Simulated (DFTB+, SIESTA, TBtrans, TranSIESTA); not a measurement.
# benzoquinonedithiolate between two C chains (relaxed at zero bias, lead layers held): electron transport, part 2 of 3

Aim: how much does the transmission of benzoquinonedithiolate between two C chains (relaxed at zero bias, lead layers held) hang on the level of theory? The current runs along the third cell vector; the first and last atoms are layers of the leads.

SIESTA 5.4.2, TranSIESTA 5.4.2, TBtrans 5.4.2, DFTB+ 25.1 with libNEGF and DFTB+ 25.1; PBE, numerical atomic orbitals (DZP), PseudoDojo norm-conserving files converted to PSML; other levels are named step by step (the session's first sound run).

So far, conductance (G₀): step 5 (transmission at zero bias, case PBE, DZP) 0.0297. Also open channels of the lead: step 5 2.00.

### Step 7. Transmission at zero bias

This step: PBE, numerical atomic orbitals (SZ), PseudoDojo norm-conserving files converted to PSML; open system by non-equilibrium Green functions (TBtrans 5.4.2).

TBT.fdf reads:

```
TS.Voltage 0 eV
%block TBT.k
  1 0 0 0.0
  0 1 0 0.0
  0 0 1 0.0
%endblock TBT.k
%block TBT.Contour.line
  from -2.0125 eV to 2.0125 eV
  delta 0.025 eV
  method mid-rule
%endblock TBT.Contour.line
TBT.T.Bulk true
TBT.DOS.Gf true
TBT.T.Eig 3
TBT.Elecs.Eta 0.0001 eV
TBT.DOS.A true
TBT.Current.Orb true
%include DEV.fdf
```

Launch:

```sh
$ OMP_NUM_THREADS=1 mpirun -n 2 tbtrans TBT.fdf > szp.tbt0.out
```

It took 0.95 s on 2 MPI ranks of Intel Xeon Platinum 8375C at 2.90GHz (Ice Lake), shared host; peak memory 0.2 GiB.

The run finished with changed settings (basis = "SZ"); it serves as a test.

The cycle met its tolerances with 0.34 electrons missing, so this case is not a sound solution and its transmission is not used. The charge balance is the check that shows it.

The two runs compared:

```
                       quantity  this run  sound run  difference
transmission at the Fermi level  0.014161   0.026468     -0.0123
      open channels of the lead    1.9996     1.9996     -2.6e-5
               conductance (G₀)  0.014893   0.029688     -0.0148
             thermopower (μV/K)   -19.667    -71.797        52.1
```

One result that differs is the thermopower, -19.7 μV/K against -71.8 μV/K.

### Step 8. The source contact

This step: DFTB with the mio-1-1 Slater-Koster set, self-consistent charges, non-equilibrium Green functions with a Poisson solver (DFTB+ 25.1 with libNEGF).

Changed here: DFTB, mio. A cheaper Hamiltonian on the same geometry shows what the approximation costs. DFTB+ wants the junction with two more principal layers on either side as contacts, as in geo.gen. Each contact's Hamiltonian, charges and Fermi level come from a bulk run of its two layers; for a wire the k-points stand on the first axis by the program's rule. The drain runs alike.

dftb_in.hsd reads:

```
Geometry = GenFormat {
  <<< "geo.gen"
}
Transport {
  Device {
    AtomRange = 1 28
    FirstLayerAtoms = 1 7 23
  }
  Contact {
    Id = "source"
    AtomRange = 29 40
  }
  Contact {
    Id = "drain"
    AtomRange = 41 52
  }
  Task = ContactHamiltonian {
    ContactId = "source"
  }
}
Hamiltonian = DFTB {
  SCC = Yes
  SccTolerance = 1e-05
  MaxSccIterations = 250
  Mixer = Broyden {
    MixingParameter = 0.05
  }
  SlaterKosterFiles = Type2FileNames {
    Prefix = "skf/"
    Separator = "-"
    Suffix = ".skf"
  }
  MaxAngularMomentum {
    C = "p"
    S = "d"
    H = "s"
    O = "p"
  }
  TruncateSKRange = {
    SKMaxDistance [Angstrom] = 5.76
    HardCutoff = Yes
  }
  Filling = Fermi {
    Temperature [K] = 300
  }
  KPointsAndWeights = SupercellFolding {
    24 0 0
    0 1 0
    0 0 1
    0.5 0.0 0.0
  }
}
ParserOptions {
  ParserVersion = 14
}
```

geo.gen reads:

```
52 C
  C S H O
   1 1     5.862193     4.500000     0.640000
   2 1     5.862193     4.500000     1.920000
   3 1     5.862193     4.500000     3.200000
   4 1     5.862193     4.500000     4.480000
   5 1     5.862193     4.500000     5.760000
   6 1     5.862193     4.500000     7.040000
   7 1     5.748912     4.499999     8.396525
   8 1     5.658521     4.499997     9.683265
   9 2     4.698009     4.499995    11.080398
  10 3     7.718759     4.499994    12.343942
  11 1     5.554449     4.499995    12.672541
  12 1     6.874952     4.499995    13.064197
  13 4     3.272815     4.499997    13.392577
  14 1     4.465449     4.499996    13.740945
  15 1     7.258948     4.499996    14.508954
  16 4     8.451563     4.499998    14.857317
  17 1     4.849437     4.499996    15.185697
  18 1     6.169935     4.499997    15.577346
  19 3     4.005629     4.499996    15.905952
  20 2     7.026382     4.499999    17.169497
  21 1     6.065857     4.499999    18.566675
  22 1     5.975476     4.500000    19.853337
  23 1     5.862193     4.500000    21.209898
  24 1     5.862193     4.500000    22.489898
  25 1     5.862193     4.500000    23.769898
  26 1     5.862193     4.500000    25.049898
  27 1     5.862193     4.500000    26.329898
  28 1     5.862193     4.500000    27.609898
  29 1     5.862193     4.500000    -7.040000
  30 1     5.862193     4.500000    -5.760000
  31 1     5.862193     4.500000    -4.480000
  32 1     5.862193     4.500000    -3.200000
  33 1     5.862193     4.500000    -1.920000
  34 1     5.862193     4.500000    -0.640000
  35 1     5.862193     4.500000   -14.720000
  36 1     5.862193     4.500000   -13.440000
  37 1     5.862193     4.500000   -12.160000
  38 1     5.862193     4.500000   -10.880000
  39 1     5.862193     4.500000    -9.600000
  40 1     5.862193     4.500000    -8.320000
  41 1     5.862193     4.500000    28.889898
  42 1     5.862193     4.500000    30.169898
  43 1     5.862193     4.500000    31.449898
  44 1     5.862193     4.500000    32.729898
  45 1     5.862193     4.500000    34.009898
  46 1     5.862193     4.500000    35.289898
  47 1     5.862193     4.500000    36.569898
  48 1     5.862193     4.500000    37.849898
  49 1     5.862193     4.500000    39.129898
  50 1     5.862193     4.500000    40.409898
  51 1     5.862193     4.500000    41.689898
  52 1     5.862193     4.500000    42.969898
```

Launch:

```sh
$ OMP_NUM_THREADS=2 dftb+ > mio11.source.out
```

Numbers from this step:

| Item | Value |
| --- | --- |
| Fermi energy | -4.966 eV |

### Step 9. T(E) at 0 V, case DFTB, mio

Changed here: DFTB, mio. A cheaper Hamiltonian on the same geometry shows what the approximation costs. The hoppings are cut so that a layer touches its neighbours alone. The energy range is centred on the contact run's Fermi level.

Changes to dftb_in.hsd since step 8:

```diff
@@ -11,2 +11,4 @@
     AtomRange = 29 40
+    Potential [eV] = 0
+    Temperature [K] = 300
   }
@@ -15,6 +17,6 @@
     AtomRange = 41 52
+    Potential [eV] = 0
+    Temperature [K] = 300
   }
-  Task = ContactHamiltonian {
-    ContactId = "source"
-  }
+  Task = UploadContacts {}
 }
@@ -45,7 +47,25 @@
   }
-  KPointsAndWeights = SupercellFolding {
-    24 0 0
-    0 1 0
-    0 0 1
-    0.5 0.0 0.0
+  Electrostatics = Poisson {
+    PoissonBox [Angstrom] = 19.18 14.00 28.25
+    MinimalGrid [Angstrom] = 0.5 0.5 0.5
+    PoissonAccuracy = 1e-6
+    SavePotential = Yes
+  }
+  Solver = GreensFunction {
+    Delta = 1e-05
+    ContourPoints = 20 20
+    LowestEnergy [eV] = -40.0
+    RealAxisStep [eV] = 0.02
+    EnclosedPoles = 3
+  }
+}
+Analysis {
+  TunnelingAndDos {
+    EnergyRange [eV] = -6.9659 -2.9659
+    EnergyStep [eV] = 0.025
+    Delta = 1e-05
+    Region {
+      Atoms = 7:22
+      Label = "channel"
+    }
   }
```

geo.gen is that of step 8.

Launch:

```sh
$ OMP_NUM_THREADS=2 dftb+ > mio11.v0.out
```

One spin. The transmission by energy, zero at the Fermi level:

```
energy (eV)  transmission
     -2.000        0.0629
     -1.900        0.0685
     -1.800        0.0748
     -1.775         0.793
     -1.700         0.339
     -1.600         0.339
     -1.500         0.475
     -1.400         0.814
     -1.325          1.08
     -1.300          1.04
     -1.200         0.525
     -1.100         0.232
     -1.000         0.120
     -0.900        0.0687
     -0.800        0.0423
     -0.700        0.0273
     -0.600        0.0184
     -0.500        0.0130
     -0.400       0.00969
     -0.300       0.00796
     -0.200       0.00756
     -0.100       0.00872
      0.000        0.0123
      0.100        0.0208
      0.200        0.0411
      0.300        0.0976
      0.400         0.299
      0.500         0.927
      0.525          1.00
      0.600         0.654
      0.700         0.295
      0.800         0.173
      0.900         0.122
      1.000        0.0976
      1.100        0.0851
      1.200        0.0793
      1.300        0.0781
      1.400        0.0806
      1.500        0.0870
      1.600        0.0983
      1.700         0.116
      1.800         0.145
      1.900         0.191
      2.000         0.270
```

The conductance is 0.0129 G0, 0.43 times that of the case PBE, DZP. The thermopower is negative, since T(E) rises through the Fermi level.

### Step 10. The junction as a periodic cell, case GFN1-xTB

This step: GFN1-xTB Hamiltonian of the periodic cell between leads' self-energies (DFTB+ 25.1).

Changed here: GFN1-xTB. A cheaper Hamiltonian on the same geometry shows what the approximation costs. The periodic cell gives self-consistent charges, from which the Hamiltonian is then written out; one principal layer of the lead was run in the same way.

dftb_in.hsd reads:

```
Geometry = GenFormat {
  <<< "geo.gen"
}
Hamiltonian = xTB {
  Method = "GFN1-xTB"
  SccTolerance = 1e-06
  MaxSccIterations = 300
  Mixer = Broyden {
    MixingParameter = 0.1
  }
  Filling = Fermi {
    Temperature [K] = 300
  }
  KPointsAndWeights = SupercellFolding {
    1 0 0
    0 1 0
    0 0 2
    0.0 0.0 0.0
  }
}
Options {
  WriteChargesAsText = Yes
}
Analysis {
  MullikenAnalysis = Yes
  PrintForces = Yes
}
ParserOptions {
  ParserVersion = 14
}
```

geo.gen reads:

```
28 S
  C S H O
   1 1     5.862193     4.500000     0.640000
   2 1     5.862193     4.500000     1.920000
   3 1     5.862193     4.500000     3.200000
   4 1     5.862193     4.500000     4.480000
   5 1     5.862193     4.500000     5.760000
   6 1     5.862193     4.500000     7.040000
   7 1     5.748912     4.499999     8.396525
   8 1     5.658521     4.499997     9.683265
   9 2     4.698009     4.499995    11.080398
  10 3     7.718759     4.499994    12.343942
  11 1     5.554449     4.499995    12.672541
  12 1     6.874952     4.499995    13.064197
  13 4     3.272815     4.499997    13.392577
  14 1     4.465449     4.499996    13.740945
  15 1     7.258948     4.499996    14.508954
  16 4     8.451563     4.499998    14.857317
  17 1     4.849437     4.499996    15.185697
  18 1     6.169935     4.499997    15.577346
  19 3     4.005629     4.499996    15.905952
  20 2     7.026382     4.499999    17.169497
  21 1     6.065857     4.499999    18.566675
  22 1     5.975476     4.500000    19.853337
  23 1     5.862193     4.500000    21.209898
  24 1     5.862193     4.500000    22.489898
  25 1     5.862193     4.500000    23.769898
  26 1     5.862193     4.500000    25.049898
  27 1     5.862193     4.500000    26.329898
  28 1     5.862193     4.500000    27.609898
  0.0 0.0 0.0
  11.724386 0.000000 0.000000
  0.000000 9.000000 0.000000
  0.000000 0.000000 28.249898
```

Launch:

```sh
$ OMP_NUM_THREADS=2 dftb+ > dftb.out
```

This step gave:

| Property | Result |
| --- | --- |
| Fermi energy | -10.52 eV |

### Step 11. Transmission at zero bias, case GFN1-xTB

run.py reads:

```python
import json, re
import numpy as np
from numpy.linalg import inv, eigh, eigvalsh

Ha = 27.211386
n_lead, slices = 6, [0, 6, 22]      # atoms of a principal layer; first atom of each slice of the device
order = list(range(28))      # atoms of the device by height
energies = np.arange(-2.0125, 2.0125 + 1e-9, 0.025)
eta, temperature, mesh, align = 0.0001, 300, (1, 1), True


def read(path):
    """Blocks (atom, neighbour, cell, matrix) of hamreal1.dat or overreal.dat."""
    words = re.sub(r'#.*', '', open(path).read()).split()
    n = int(words[0])
    norb = [int(w) for w in words[3:1 + 3 * n:3]]
    blocks, i = [], 1 + 3 * n
    while i < len(words):
        a, b, cell = int(words[i]) - 1, int(words[i + 2]) - 1, [int(w) for w in words[i + 3:i + 6]]
        m = np.array(words[i + 6:i + 6 + norb[a] * norb[b]], float).reshape(norb[a], norb[b])
        blocks.append((a, b, cell, m))
        i += 6 + m.size
    return np.r_[0, np.cumsum(norb)], blocks


def matrix(data, k, R):
    """The block between cell 0 and cell R along the current, at wave vector k across it."""
    at, blocks = data
    M = np.zeros((at[-1], at[-1]), complex)
    for a, b, c, m in blocks:
        phase = np.exp(2j * np.pi * (k[0] * c[0] + k[1] * c[1]))
        if c[2] == R:
            M[at[a]:at[a + 1], at[b]:at[b + 1]] += m * phase
        if c[2] == -R and a != b:      # a pair of unlike atoms is listed once
            M[at[b]:at[b + 1], at[a]:at[a + 1]] += m.T * phase.conjugate()
    return M


def fermi_level(folder):
    return float(re.search(r'Fermi level:.*H +(\S+) eV', open(folder + '/detailed.out').read())[1])


def surface(a0, a1):
    es, e, a, b = a0.copy(), a0.copy(), a1[0].copy(), a1[1].copy()
    for _ in range(200):
        g = inv(e)
        ag, bg = a @ g, b @ g
        es, e = es - ag @ b, e - ag @ b - bg @ a
        a, b = -ag @ a, -bg @ b
        if abs(a).max() < 1e-11:
            break
    return inv(es)


files = {f: [read(f'{f}/{x}') for x in ('hamreal1.dat', 'overreal.dat')] for f in ('lead', 'device')}
fermi = fermi_level('device')
at = files['device'][0][0]
cut = [np.concatenate([np.arange(at[a], at[a + 1]) for a in order[i:j]]) for i, j in zip(slices, slices[1:] + [len(order)])]
points = [(i, j) for i in range(mesh[0]) for j in range(mesh[1]) if (i, j) <= (-i % mesh[0], -j % mesh[1])]
weights = [(1 if (i, j) == (-i % mesh[0], -j % mesh[1]) else 2) / (mesh[0] * mesh[1]) for i, j in points]
T, N, top, tail, dropped = np.zeros(len(energies)), np.zeros(len(energies)), np.zeros((3, len(energies))), 0.0, 0.0
for (i, j), w in zip(points, weights):
    k = (i / mesh[0], j / mesh[1])
    H, S = Ha * matrix(files['device'][0], k, 0), matrix(files['device'][1], k, 0)
    (H0, H1, H2), (S0, S1) = [Ha * matrix(files['lead'][0], k, R) for R in range(3)], [matrix(files['lead'][1], k, R) for R in range(2)]
    n = len(H0)
    shift = np.mean(np.diag(H)[:n] - np.diag(H0)).real if align else fermi - fermi_level('lead')
    H0, H1, zero = H0 + shift * S0, H1 + shift * S1, fermi_level('lead') + shift
    tail = max(tail, abs(H2).max())
    dropped = max([dropped] + [abs(H[np.ix_(a, b)]).max() for a, b in zip(cut, cut[2:])])
    for m, e in enumerate(energies):
        z = zero + e + 1j * eta
        a0, up, down = z * S0 - H0, z * S1 - H1, z * S1.conj().T - H1.conj().T
        sl, sr = down @ surface(a0, (down, up)) @ up, up @ surface(a0, (up, down)) @ down
        gl, gr = 1j * (sl - sl.conj().T), 1j * (sr - sr.conj().T)
        A = (zero + e) * S - H
        g = g1 = inv(A[np.ix_(cut[0], cut[0])] - sl)
        for a, b in zip(cut, cut[1:]):
            v = A[np.ix_(a, b)]
            g = inv(A[np.ix_(b, b)] - v.conj().T @ g @ v - (sr if b is cut[-1] else 0))
            g1 = -g1 @ v @ g
        x, u = eigh(gl)
        root = u * np.sqrt(x.clip(0))
        t = eigvalsh(root.conj().T @ g1 @ gr @ g1.conj().T @ root)[::-1].clip(0)
        bulk = inv(a0 - sl - sr)
        T[m] += w * t.sum()
        N[m] += w * np.trace(gl @ bulk @ gr @ bulk.conj().T).real
        top[:, m] += w * t[:3]

print(f'orbitals: device {at[-1]}, principal layer {n}; slices {len(cut)}; k points {len(points)}')
print(f'Fermi level of the device cell {fermi:.4f} eV; shift of the lead {shift:.4f} eV; zero of energy (Fermi level of the lead) {zero:.4f} eV')
print(f'largest element left out: past the next layer of the lead {tail:.1e} eV, between slices {dropped:.1e} eV')
print('  E-E_F (eV)   T (one spin)   channels   three largest eigenchannels')
for row in zip(energies, T, N, *top):
    print('%10.3f  %12.4e  %9.4f  %10.3e %10.3e %10.3e' % row)
kT = 8.617333e-5 * temperature
fine = np.linspace(energies[0], energies[-1], 6001)
y = np.exp(np.interp(fine, energies, np.log(T + 1e-30)))
f = 1 / (1 + np.exp(np.clip(fine / kT, -200, 200)))
G = np.trapezoid(y * f * (1 - f) / kT, fine)
seebeck = -np.trapezoid(y * f * (1 - f) / kT * fine, fine) / (G * temperature) * 1e6
print(f'conductance at {temperature} K: {G:.5g} G0 a cell; thermopower {seebeck:.4g} uV/K')
json.dump(dict(E=energies.tolist(), T=T.tolist(), N=N.tolist(), top=top.tolist(), G=G, seebeck=seebeck, tail=tail, dropped=dropped,
               shift=shift, orbitals=int(at[-1]), lead=n), open('result.json', 'w'))
```

device/dftb_in.hsd, as its differences from dftb_in.hsd of step 10:

```diff
@@ -19,9 +19,7 @@
   }
+  ReadInitialCharges = Yes
 }
 Options {
-  WriteChargesAsText = Yes
-}
-Analysis {
-  MullikenAnalysis = Yes
-  PrintForces = Yes
+  ReadChargesAsText = Yes
+  WriteRealHS = Yes
 }
```

Launch:

```sh
$ (cd lead && OMP_NUM_THREADS=2 dftb+ > dump.out)
$ (cd device && OMP_NUM_THREADS=2 dftb+ > dump.out)
$ OMP_NUM_THREADS=1 python run.py
```

One spin. Transmission against energy, zero at the Fermi level:

```
energy (eV)  transmission
     -1.988         0.404
     -1.913         0.554
     -1.812          1.05
     -1.762          1.18
     -1.712         0.891
     -1.613         0.386
     -1.512         0.206
     -1.413         0.121
     -1.312        0.0724
     -1.212        0.0427
     -1.113        0.0249
     -1.012        0.0146
     -0.912       0.00875
     -0.812       0.00576
     -0.713       0.00461
     -0.613       0.00491
     -0.512       0.00668
     -0.412        0.0106
     -0.312        0.0185
     -0.212        0.0360
     -0.113        0.0820
     -0.013         0.246
      0.113          1.00
      0.212         0.417
      0.312         0.166
      0.412        0.0908
      0.512        0.0599
      0.613        0.0445
      0.713        0.0359
      0.812        0.0308
      0.912        0.0277
      0.988        0.0263
      1.113        0.0253
      1.212        0.0254
      1.288        0.0261
      1.413        0.0283
      1.488        0.0306
      1.613        0.0363
      1.712        0.0437
      1.788        0.0518
      1.913        0.0741
      1.988        0.0971
```

The conductance is 0.344 G0, 12 times that of the case PBE, DZP. That is a thermal mean; T at the Fermi level itself gives 0.295 G0. At the Fermi level one eigenchannel carries it, with T = 0.29. The thermopower is negative, since T(E) rises through the Fermi level. By hand: Mott's formula S = −(π²k²T/3e) d ln T/dE has the factor 7.33 µV/K × eV at 300 K; T(−0.05 eV) = 0.1583 and T(+0.05 eV) = 0.5867 give a slope of 13.1 per eV and S ≈ -96.0 µV/K, against -83.7 from the full integral. After the lead is lined up with the cell's end layer, its Fermi level lies 0.16 eV from the cell's own, so the levels' place against the Fermi level is uncertain by about as much.

The transmission at the Fermi level comes to 0.295.

### Step 12. The junction as a periodic cell, case GFN2-xTB

This step: GFN2-xTB Hamiltonian of the periodic cell between leads' self-energies (DFTB+ 25.1).

Changed here: GFN2-xTB. A cheaper Hamiltonian on the same geometry shows what the approximation costs.

Changes to dftb_in.hsd since step 10:

```diff
@@ -4,3 +4,3 @@
 Hamiltonian = xTB {
-  Method = "GFN1-xTB"
+  Method = "GFN2-xTB"
   SccTolerance = 1e-06
```

geo.gen is that of step 10.

Launch:

```sh
$ OMP_NUM_THREADS=2 dftb+ > dftb.out
```

Numbers from this step:

```
Fermi energy : -9.781 eV
```

(Continued in part 3 of 3.)

[Logs are printed without paths, hosts, clocks, repeated set-up lines and the standing remarks that a program may print on its own settings, such as how far it seeks lower states.]

[Hosts, paths, dates, database ids (printed as entryN), source tags and the programs' standing remarks are cut or masked in the printed files.]
